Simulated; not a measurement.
## SiC (P6_3mc):V_Si-V_C (Si site 2) axial (0), core-level shifts

The cell holds 94 atoms: 47 Si and 47 C. Cell: a = 10.718 Å, b = 10.718 Å, c = 10.129 Å, α = 90.0°, β = 90.0°, γ = 120.0°. It derives from SiC (space group P6_3mc). Nearest the centre at fractional (0.667, 0.500, 0.844): Si81 at 2.40 Å, Si59 at 2.41 Å, Si83 at 2.41 Å, C87 at 2.51 Å, C65 at 2.51 Å, C89 at 2.52 Å, C24 at 3.20 Å, C93 at 3.20 Å.

- method: plane-wave PAW DFT, PBE; core-level binding energies by total-energy differences with a full core hole, atom by atom
- program: unnamed code
- settings: cutoff 420 eV, 1×1×1 k-mesh, smearing width 0.01 eV, host energy dense -443.581 eV/atom, host miss at planned k 0.00951265 eV/atom, planned k 1x1x1 Gamma-centred, labelled Si_a: 28, C_b: 43, Si_c: 80, C_d: 86, C_e: 23, Si_f: 8, Si_g: 72, PAW set soft 2, cell from the host's, relaxed in a run of its own
- cost: 1 run, 2.9 min in all on 4 threads of Arm Neoverse V2, shared host (the runs of this entry)
- notes: In doubt: the core-hole state may not be the lowest, which bears on core levels. The run is spin-polarised, with a total moment of 2.00 μB a cell (absolute 2.17). One k-point samples the zone, so gaps and level spacings can miss the band edges. Keep in mind: sampling at the zone centre alone can move energies of charged and open-shell states by tenths of an eV or more in cells of this size; PBE makes the gap too small and tends to spread out bound carriers.
- shift of C 1s on C87, 2.5 Å from the centre: -1.19 eV
- shift of Si 2p on Si73, 3.9 Å from the centre: -0.45 eV
- shift of Si 2p on Si9, 3.2 Å from the centre: -0.37 eV
- shift of C 1s on C24, 3.2 Å from the centre: +0.23 eV

The largest shift is -1.19 eV, on C87: a lower binding energy, as for an atom that has gained charge or whose hole is screened by the defect's electrons. Total-energy differences hold the final-state screening. The far atom is only some ångströms off, so it stands for the bulk roughly; holes see their images.

[Hosts, paths, dates, database ids (printed as entryN), source tags and the programs' standing remarks are cut or masked in the printed files.]
